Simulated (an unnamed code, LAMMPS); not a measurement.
# What went wrong? glassy 63GeO2-37SiO2 (mol %) (105 atoms)

Program: the unnamed code. The cell: 22 Ge, 13 Si and 70 O.

input.yaml reads:

```yaml
crystal:
  lattice:
    - [11.99641, 0.0, 0.0]
    - [0.0, 11.99641, 0.0]
    - [0.0, 0.0, 11.99641]
  atoms:
    - { symbol: Ge, position: [0.57326, 0.29811, 0.42284] }
    - { symbol: Ge, position: [0.06267, 0.61174, 0.24209] }
    - { symbol: Ge, position: [0.74047, 0.77635, 0.79156] }
    - { symbol: Ge, position: [0.71238, 0.14453, 0.22752] }
    - { symbol: Ge, position: [0.73215, 0.39928, 0.62158] }
    - { symbol: Ge, position: [0.14608, 0.79039, 0.60776] }
    - { symbol: Ge, position: [0.90854, 0.61739, 0.63314] }
    - { symbol: Ge, position: [0.0833, 0.84805, 0.87296] }
    - { symbol: Ge, position: [0.81769, 0.66452, 0.36094] }
    - { symbol: Ge, position: [0.24831, 0.20624, 0.73767] }
    - { symbol: Ge, position: [0.42731, 0.75818, 0.00238] }
    - { symbol: Ge, position: [0.6125, 0.39148, 0.86534] }
    - { symbol: Ge, position: [0.25224, 0.37248, 0.96006] }
    - { symbol: Ge, position: [0.8443, 0.41955, 0.02603] }
    - { symbol: Ge, position: [0.863, 0.1574, 0.60318] }
    - { symbol: Ge, position: [0.43938, 0.9371, 0.35042] }
    - { symbol: Ge, position: [0.06774, 0.58162, 0.96539] }
    - { symbol: Ge, position: [0.33142, 0.5888, 0.59536] }
    [... 81 atom lines left out ...]
    - { symbol: O, position: [0.04727, 0.09365, 0.11328] }
    - { symbol: O, position: [0.42172, 0.70498, 0.86927] }
    - { symbol: O, position: [0.7445, 0.09353, 0.65219] }
    - { symbol: O, position: [0.09915, 0.60895, 0.10489] }
    - { symbol: O, position: [0.35517, 0.42969, 0.04349] }
    - { symbol: O, position: [0.56689, 0.78877, 0.0148] }
kpoints:
  mp_grid: { grid: [1, 1, 1] }
hamiltonian:
  xc: pbe
scf:
  occupations: { method: fixed }
  eigensolver: { kind: { support_functions: { accuracy: normal } } }
  max_iter: 50
output:
  forces: true
```

Command:

```
dft run input.yaml --threads 4 --pin off --max-ram 8192MiB --backend cpu --events-out ev --progress --plain --runs-dir out
```

Log:

```text
Error: YAML parse error: error: line 118 column 47: unknown variant `normal`, expected one of low, medium, high
   --> <input>:118:47
    |
116 | scf:
117 |   occupations: { method: fixed }
118 |   eigensolver: { kind: { support_functions: { accuracy: normal } } }
    |                                               ^ unknown variant `normal`, expected one of low, medium, high
119 |   max_iter: 50
120 | output:
    |
```

The job ended after 0.04 s (4 threads of Intel Xeon Platinum 8259CL at 2.50GHz (Skylake/Cascade Lake), shared host; peak memory 0.032 GiB).

What is at fault here, and what would mend it?

An unknown accuracy word: support_functions.accuracy = "normal".

The fix is to type low, medium or high.

The program refused it before any cycle.

[Logs are printed without paths, hosts, clocks, repeated set-up lines and the standing remarks that a program may print on its own settings, such as how far it seeks lower states.]

[Hosts, paths, dates, database ids (printed as entryN), source tags and the programs' standing remarks are cut or masked in the printed files.]
